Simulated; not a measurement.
Entries from a set of simulations; values are calculated unless marked as measured.

Ti (model cell, started as body-centred cubic): the cell at rest. Symmetry: Im-3m, No. 229, cubic system. The conventional cell has a = 3.209 Å, b = 3.209 Å, c = 3.209 Å, α = 90.00°, β = 90.00°, γ = 90.00°. Ti has 8 Ti at 2.78 Å nearest. The calculation used DFT PBEsol, scalar-relativistic, plane waves, PAW; PAW set soft_1, with cutoff 420 eV, 20×20×20 k-mesh, Methfessel-Paxton occupations, smearing width 0.2 eV, PAW set soft 1 in one of its runs. The space group after relaxation (within 0.01 Å) is Im-3m, the lattice constant a is 3.209 Å and the lattice constant b is 3.209 Å. The lattice constant c is 3.209 Å and the volume per atom is 16.5 Å³. It took 3 runs, 7.4 s in all on 4 threads of Arm Neoverse V1, shared host (the runs of this entry). The forces vanish by symmetry and the pressure is -0.001 GPa, within the tolerances set. The cell now holds 16.52 Å³/atom. The relaxation keeps the symmetry of its start, so it says nothing on stability against lower symmetry. This is not the structure that Ti takes at ambient pressure and room temperature (hexagonal, No. 194); it is a model or a phase of other conditions. The PAW files were made for PBE and serve the other functionals too. The starting cell was built on a prototype and not taken from a measurement, so the phase need not exist.

[Hosts, paths, dates, database ids (printed as entryN), source tags and the programs' standing remarks are cut or masked in the printed files.]
